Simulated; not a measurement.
# The stack of W2CCl2 MXene under 2H-MoS2, shifted by a third of the diagonal under a gate

How does the stack of W2CCl2 MXene under 2H-MoS2, shifted by a third of the diagonal take up charge from its gate?

Method: plane-wave DFT, LDA, built-in PAW.

Most raw output is cut from this account.

### Step 1. Starting point

The cell holds 8 atoms: 2 Cl, 2 W, 1 C, 2 S and 1 Mo. Cell: a = 3.153 Å, b = 3.153 Å, c = 55.376 Å, α = 90.0°, β = 90.0°, γ = 120.0°. Regions: layer 1: W2CCl2 MXene, 5 atoms (2 Cl, 2 W and 1 C); layer 2: 2H-MoS2, 3 atoms (2 S and 1 Mo). Vacuum lies along c.

### Step 2. Relaxing the slab

The starting cell is a guess, so the in-plane lattice and the atoms are relaxed first, with the slab cut off from its images along the normal.

Contents of input.yaml:

```yaml
crystal:
  lattice:
    - [3.152704, 0.0, 0.0]
    - [-1.576352, 2.7303217546, 0.0]
    - [0.0, 0.0, 55.3757225586]
  atoms:
    - { symbol: Cl, position: [0.3333333333, 0.6666666667, 0.3900626304] }
    - { symbol: W, position: [0.6666666667, 0.3333333333, 0.4207323825] }
    - { symbol: C, position: [0.0, 0.0, 0.4430021185] }
    - { symbol: W, position: [0.3333333333, 0.6666666667, 0.4652718547] }
    - { symbol: Cl, position: [0.6666666667, 0.3333333333, 0.4959416068] }
    - { symbol: S, position: [0.6666666667, 0.3333333333, 0.5510198949] }
    - { symbol: Mo, position: [0.3333333333, 0.6666666667, 0.5804786323] }
    - { symbol: S, position: [0.6666666667, 0.3333333333, 0.6099373696] }
  periodic: [true, true, false]
kpoints:
  mp_grid: { grid: [12, 12, 1] }
hamiltonian:
  xc: lda
scf:
  occupations: { method: fermi_dirac, width: 0.05 }
  convergence: { dr2_threshold: 1.0e-09 }
relax:
  f_tol: 0.004
  max_steps: 90
  cell: {}
output:
  write_potential: true
  write_density: true
  volumetric_format: npy
```

Run with:

```console
$ dft run input.yaml --threads 8 --pin off --max-ram 12288MiB --backend cpu --events-out ev --progress --plain --runs-dir out
```

Elapsed: 1.8 min, on 8 threads of Arm Neoverse V2, shared host; peak memory 1.5 GiB; 14 min of CPU time.

This run has no spin polarisation, although Mo can carry a moment.

Step by step:

```tsv
step	energy less that of the first step (eV)	largest force component (eV/Å)	volume (Å³)
1	0.0000	2.0444	476.67
2	-0.5913	1.5481	452.93
3	-0.8154	1.0031	458.08
4	-1.0704	1.4805	476.36
5	-0.9857	2.7545	491.62
6	-1.1945	0.1551	485.61
7	-1.2200	0.2232	493.05
8	-1.2292	0.1271	504.37
9	-1.2314	0.0274	500.79
10	-1.2314	0.0092	501.31
11	-1.2314	0.0017	501.37
12*	-1.2352	0.0017	501.37
13	-1.2351	0.0027	501.65
14*	-1.2352	0.0027	501.65
```

Relaxation steps marked * repeat the geometry before them on a plane-wave basis chosen anew for their cell, so energy and pressure can jump there. Relaxation step 5 was tried and not accepted.

The run keeps the 6 symmetry operations that it works with, so distortions that break them were not tested.

```tsv
cell as run	before	after	change
a (Å)	3.153	3.234	+2.6 %
b (Å)	3.153	3.234	+2.6 %
```

The atoms that moved most (Å, along periodic axes as changes of fractional coordinates times the final cell, across vacuum about the mean position):

```tsv
atom	dx	dy	dz	length
W4	0.000	0.000	-0.337	0.337
Cl5	0.000	0.000	-0.234	0.234
W2	0.000	0.000	0.232	0.232
S6	0.000	0.000	0.211	0.211
Cl1	0.000	0.000	0.120	0.120
Mo7	0.000	0.000	0.093	0.093
C3	0.000	0.000	-0.057	0.057
S8	0.000	0.000	-0.025	0.025
```

This step gave:

| Item | Value |
| --- | --- |
| energy at zero smearing | -29176.6533 eV |

The lattice constant a goes from 3.153 to 3.234 Å.

### Step 3. Gated layer, added electrons 0, start network

The slab is cut off from its images along the normal. A charged sheet stands for each gate, the layer takes the opposite charge, and a barrier ahead of the sheet keeps electrons from leaking to it. The uncharged case sets the zero; a dense mesh is needed because few carriers fill a small part of the zone.

The cell differs from the one that the last finished run ended in (c 55.376 → 54.231 Å).

Contents of input.yaml:

```yaml
crystal:
  lattice:
    - [3.234254698, 0.0, 0.0]
    - [-1.617127349, 2.8009467308, 0.0]
    - [0.0, 0.0, 54.230738056]
  atoms:
    - { symbol: Cl, position: [0.3333333333, 0.6666666667, 0.3890782378] }
    - { symbol: W, position: [0.6666666667, 0.3333333333, 0.4224591761] }
    - { symbol: C, position: [0.0, 0.0, 0.4398730226] }
    - { symbol: W, position: [0.3333333333, 0.6666666667, 0.457449141] }
    - { symbol: Cl, position: [0.6666666667, 0.3333333333, 0.4906644773] }
    - { symbol: S, position: [0.6666666667, 0.3333333333, 0.5551106974] }
    - { symbol: Mo, position: [0.3333333333, 0.6666666667, 0.5830171453] }
    - { symbol: S, position: [0.6666666667, 0.3333333333, 0.6109217622] }
  periodic: [true, true, false]
  symmetry: { detect: true }
kpoints:
  mp_grid: { grid: [54, 54, 1] }
  band_path:
    path: [[0, 0, 0], [0.5, 0, 0], [0.33333333, 0.33333333, 0], [0, 0, 0]]
    npoints: 16
hamiltonian:
  xc: lda
scf:
  occupations: { method: fermi_dirac, width: 0.02585 }
  convergence: { dr2_threshold: 1.0e-10 }
output:
  forces: true
  eigenvalues: true
  dos: { projected: true, e_range: [-3, 3], de: 0.01 }
  write_potential: true
  write_density: true
  volumetric_format: npy
  elf: true
external_charges:
  - { charge: 0, barrier: 10, axis: 3, height: 36.631, sigma: 0.25 }
```

Wall time 2.8 min (8 threads); peak memory 4 GiB.

This step gave:

```
energy at zero smearing                                                             : -29176.6526 eV
potential beyond the upper barrier and gate, less the barrier, from the Fermi level : 4.844 eV
```

Running mean over a fixed 2.7 Å (it still follows the layers) of the planar mean; beyond a gate it holds the 10 eV model barrier. Table of electron's electrostatic potential energy less the Fermi level by z:

```tsv
z (Å)	electron's electrostatic potential energy less the Fermi level (eV)
4	4.16
6	4.16
8	4.16
10	4.16
12	4.16
14	4.16
16	4.16
18	4.14
20	-0.402
22	-10.9
24	-16.4
26	-9.35
28	0.758
30	-5.45
32	-11.7
34	-1.00
36	7.50
38	14.5
40	14.8
42	14.8
44	14.8
46	14.8
48	14.8
50	14.8
```

The density of states has structure finer than the step of the table below, so its rows give means over 0.1 eV, whole bins alone (the curve runs from -3 to 1.27 eV). Peaks (eV: height): -2.23: 11.0, -0.11: 5.94, 0.47: 11.1, 0.65: 13.2, 0.70: 12.6, 0.79: 9.80, 1.02: 18.0.

Table of density of states by energy, zero at the Fermi level; means over each step:

```tsv
energy (eV)	density of states (states/eV a cell)
-2.9	3.95
-2.8	3.58
-2.7	3.20
-2.6	3.04
-2.5	3.25
-2.4	3.21
-2.3	5.51
-2.2	6.58
-2.1	4.05
-2.0	3.99
-1.9	3.37
-1.8	2.54
-1.7	2.06
-1.6	1.83
-1.5	1.47
-1.4	1.25
-1.3	1.24
-1.2	1.27
-1.1	0.952
-1.0	1.02
-0.9	1.66
-0.8	1.97
-0.7	2.98
-0.6	2.24
-0.5	1.40
-0.4	1.17
-0.3	1.20
-0.2	1.31
-0.1	3.57
0.0	4.07
0.1	3.10
0.2	2.44
0.3	1.58
0.4	3.57
0.5	5.97
0.6	5.93
0.7	9.67
0.8	7.88
0.9	6.58
1.0	13.2
1.1	9.81
1.2	6.17
```

Projected DOS per atom over height of the atomic layer and energy from the Fermi level. Layers: Cl W C W Cl S Mo S from below.

Ten even steps from '0' (0.00 states/eV) to '9' (4.05 states/eV), each cell a mean:
```
01010162
04040393
04040141
03030171
03030010
01010000
03030000
02020000
01010000
01010000
02020000
01010000
00000000
00000000
00000010
00000020
00000040
01010151
01010222
01010201
00000202
00000313
```
Columns: height of the atomic layer (Å) from 21.1 to 33.1 (not evenly spaced); rows upwards: energy from the Fermi level (eV) from -2.98 to 1.27.

Electronic bands along the path, in eV, zero at the Fermi level:

```tsv
point	band 33	band 34	band 35	band 36	band 37	band 38	band 39	band 40
Γ	-3.13	-2.86	-1.11	-0.60	0.46	0.46	0.63	1.26
halfway	-2.52	-2.04	-2.00	-0.99	0.01	0.65	0.92	0.94
M	-2.58	-1.99	-0.48	0.22	0.60	0.63	0.90	1.16
halfway	-3.04	-1.81	-1.29	-0.68	0.49	1.05	1.30	1.50
K	-2.19	-2.00	-1.98	-1.50	-0.04	1.27	1.28	1.33
halfway	-2.60	-2.29	-2.15	-0.20	0.14	0.36	0.66	1.06
Γ	-3.13	-2.86	-1.11	-0.60	0.46	0.46	0.63	1.26
```

ELF in the ca plane at fractional y = 0.333, with atoms of W and Cl and S within 0.2 Å of it. It is the smooth field of the valence electrons, not physical close to the nuclei.

Values, 5 rows by 16 columns, each cell a mean:
```
0.28 0.25 0.53 0.37 0.22 0.54 0.83 0.51 0.40 0.80 0.68 0.27 0.72 0.83 0.58 0.08
0.05 0.26 0.43 0.47 0.24 0.63 0.59 0.62 0.51 0.57 0.52 0.34 0.43 0.72 0.77 0.17
0.28 0.25 0.54 0.37 0.22 0.55 0.83 0.52 0.41 0.79 0.68 0.27 0.71 0.83 0.59 0.08
0.72 0.50 0.22 0.44 0.28 0.22 0.39 0.14 0.09 0.38 0.31 0.26 0.36 0.35 0.10 0.01
0.74 0.52 0.22 0.45 0.28 0.20 0.36 0.13 0.08 0.35 0.29 0.25 0.33 0.32 0.08 0.01
```
Columns run along c (16.0 Å, from fractional 0.38 to 0.67 of the cell), rows up along a (3.2 Å). Atoms in or near the plane, at fractional coordinates: W at (0.42, 0.67), Cl at (0.49, 0.67), S at (0.56, 0.67), S at (0.61, 0.67).

Electrostatic potential energy in the ca plane at fractional y = 0.333, with atoms of W and Cl and S within 0.2 Å of it. With pseudopotentials it is smooth inside the atoms' cores, unlike the true potential.

Ten even steps from '0' (-58 eV) to '9' (0 eV), each cell a mean:
```
99998633478888886568999998657888886568999999
99987300047898861015899985223789862225999999
99986100037899850004899983332689852324899999
99987300048888862126999985223788863236999999
99988644578888887678999998667888887678999999
98888888888767889999999999998876788999999999
98788988887656789999999999998865689999999999
98888887888767889999999999988877788899999999
```
Columns run along c (16.0 Å, from fractional 0.38 to 0.67 of the cell; values clipped at the 3rd and 97th percentile), rows up along a (3.2 Å). Atoms in or near the plane, at fractional coordinates: W at (0.42, 0.67), Cl at (0.49, 0.67), S at (0.56, 0.67), S at (0.61, 0.67).

Valence density in the ca plane at fractional y = 0.333, with atoms of W and Cl and S within 0.2 Å of it. It is the smooth field of the valence electrons, not physical close to the nuclei.

Values in e/Å³, 5 rows by 16 columns, each cell a mean:
```
2.5 0.5 0.3 1.0 0.9 0.1 0.3 0.9 0.5 0.5 0.9 0.3 0.0 0.0 0.0 0.0
4.6 0.6 0.3 1.2 1.1 0.1 0.6 0.7 0.6 0.6 0.7 0.6 0.0 0.0 0.0 0.0
2.6 0.5 0.3 1.0 0.9 0.1 0.3 0.9 0.5 0.5 0.9 0.3 0.0 0.0 0.0 0.0
0.4 0.7 0.6 0.2 0.2 0.0 0.1 0.3 0.5 0.5 0.3 0.1 0.0 0.0 0.0 0.0
0.4 0.7 0.6 0.2 0.1 0.0 0.1 0.2 0.4 0.5 0.2 0.1 0.0 0.0 0.0 0.0
```
Columns run along c (16.0 Å, from fractional 0.42 to 0.72 of the cell), rows up along a (3.2 Å). Atoms in or near the plane, at fractional coordinates: W at (0.42, 0.67), Cl at (0.49, 0.67), S at (0.56, 0.67), S at (0.61, 0.67).

There is no gap.

### Step 4. Gated layer, added electrons -1×10¹³ per cm², start atoms

Edit input.yaml of step 3 so:

```diff
@@ -16,7 +16,5 @@
   symmetry: { detect: true }
+total_charge: 0.009059
 kpoints:
   mp_grid: { grid: [54, 54, 1] }
-  band_path:
-    path: [[0, 0, 0], [0.5, 0, 0], [0.33333333, 0.33333333, 0], [0, 0, 0]]
-    npoints: 16
 hamiltonian:
@@ -29,3 +27,2 @@
   eigenvalues: true
-  dos: { projected: true, e_range: [-3, 3], de: 0.01 }
   write_potential: true
@@ -33,4 +30,4 @@
   volumetric_format: npy
-  elf: true
 external_charges:
   - { charge: 0, barrier: 10, axis: 3, height: 36.631, sigma: 0.25 }
+  - { charge: -0.009059, axis: 3, height: 38.131, sigma: 0.5 }
```

The job ended after 3 min (8 threads; peak memory 4 GiB).

Numbers from this step:

| Property | Result |
| --- | --- |
| energy at zero smearing | -29176.6055 eV |
| potential beyond the upper barrier and gate, less the barrier, from the Fermi level | 5.613 eV |

Against the uncharged case this takes -0.77 V.

### Step 5. Gated layer, added electrons -2×10¹³ per cm², start atoms

Edit input.yaml of step 4 so:

```diff
@@ -16,3 +16,3 @@
   symmetry: { detect: true }
-total_charge: 0.009059
+total_charge: 0.018118
 kpoints:
@@ -32,2 +32,2 @@
   - { charge: 0, barrier: 10, axis: 3, height: 36.631, sigma: 0.25 }
-  - { charge: -0.009059, axis: 3, height: 38.131, sigma: 0.5 }
+  - { charge: -0.018118, axis: 3, height: 38.131, sigma: 0.5 }
```

It took 2.9 min on 8 threads; peak memory 4 GiB; 23 min of CPU time.

Against the uncharged case this takes -1.58 V.

### Step 6. Gated layer, added electrons -4×10¹³ per cm², start atoms

Edit input.yaml of step 5 so:

```diff
@@ -16,3 +16,3 @@
   symmetry: { detect: true }
-total_charge: 0.018118
+total_charge: 0.036236
 kpoints:
@@ -32,2 +32,2 @@
   - { charge: 0, barrier: 10, axis: 3, height: 36.631, sigma: 0.25 }
-  - { charge: -0.018118, axis: 3, height: 38.131, sigma: 0.5 }
+  - { charge: -0.036236, axis: 3, height: 38.131, sigma: 0.5 }
```

It took 3 min on 8 threads; peak memory 4 GiB.

Against the uncharged case this takes -3.50 V.

### Step 7. Gated layer, added electrons -7×10¹³ per cm², start atoms

Edit input.yaml of step 6 so:

```diff
@@ -16,3 +16,3 @@
   symmetry: { detect: true }
-total_charge: 0.036236
+total_charge: 0.063413
 kpoints:
@@ -32,2 +32,2 @@
   - { charge: 0, barrier: 10, axis: 3, height: 36.631, sigma: 0.25 }
-  - { charge: -0.036236, axis: 3, height: 38.131, sigma: 0.5 }
+  - { charge: -0.063413, axis: 3, height: 38.131, sigma: 0.5 }
```

Run time: 2.9 min. Hardware: 8 threads; peak memory 4 GiB; 23 min of CPU time.

Against the uncharged case this takes -6.21 V.

### Step 8. Gated layer, added electrons -11×10¹³ per cm², start atoms

Edit input.yaml of step 7 so:

```diff
@@ -16,3 +16,3 @@
   symmetry: { detect: true }
-total_charge: 0.063413
+total_charge: 0.099649
 kpoints:
@@ -32,2 +32,2 @@
   - { charge: 0, barrier: 10, axis: 3, height: 36.631, sigma: 0.25 }
-  - { charge: -0.063413, axis: 3, height: 38.131, sigma: 0.5 }
+  - { charge: -0.099649, axis: 3, height: 38.131, sigma: 0.5 }
```

Elapsed: 2.9 min, on 8 threads; peak memory 4 GiB; 23 min of CPU time.

Against the uncharged case this takes -9.22 V.

### Step 9. Gated layer, added electrons 2×10¹³ per cm²

Edit input.yaml of step 8 so:

```diff
@@ -16,5 +16,8 @@
   symmetry: { detect: true }
-total_charge: 0.099649
+total_charge: -0.018118
 kpoints:
   mp_grid: { grid: [54, 54, 1] }
+  band_path:
+    path: [[0, 0, 0], [0.5, 0, 0], [0.33333333, 0.33333333, 0], [0, 0, 0]]
+    npoints: 16
 hamiltonian:
@@ -27,2 +30,3 @@
   eigenvalues: true
+  dos: { projected: true, e_range: [-3, 3], de: 0.01 }
   write_potential: true
@@ -30,4 +34,5 @@
   volumetric_format: npy
+  elf: true
 external_charges:
   - { charge: 0, barrier: 10, axis: 3, height: 36.631, sigma: 0.25 }
-  - { charge: -0.099649, axis: 3, height: 38.131, sigma: 0.5 }
+  - { charge: 0.018118, axis: 3, height: 38.131, sigma: 0.5 }
```

Wall time 3.2 min (8 threads); peak memory 4 GiB.

Against the uncharged case this takes +1.51 V.

### Step 10. Gated layer, added electrons 6×10¹³ per cm²

Edit input.yaml of step 9 so:

```diff
@@ -16,3 +16,3 @@
   symmetry: { detect: true }
-total_charge: -0.018118
+total_charge: -0.054354
 kpoints:
@@ -37,2 +37,2 @@
   - { charge: 0, barrier: 10, axis: 3, height: 36.631, sigma: 0.25 }
-  - { charge: 0.018118, axis: 3, height: 38.131, sigma: 0.5 }
+  - { charge: 0.054354, axis: 3, height: 38.131, sigma: 0.5 }
```

Elapsed: 3.1 min, on 8 threads; peak memory 4 GiB.

Against the uncharged case this takes +4.47 V.

### Step 11. The series together

This step: plane-wave DFT, LDA, built-in PAW; charging by gates.

The potential behind each gate is read from every run and counted from the uncharged case.

(Continued in part 2 of 2.)

[Logs are printed without paths, hosts, clocks, repeated set-up lines and the standing remarks that a program may print on its own settings, such as how far it seeks lower states.]

[Hosts, paths, dates, database ids (printed as entryN), source tags and the programs' standing remarks are cut or masked in the printed files.]

[Maps of the electrostatic potential energy from the program leave out the sawtooth potential of an applied field or a dipole correction, so their vacuum need not be flat; planar profiles and work functions include it.]

[The density of states shown here was stored with 400 of the rows of the run's finer table, so its peaks can read low, often by over a quarter, or be missed, and its means over a window can be off by a tenth or more.]
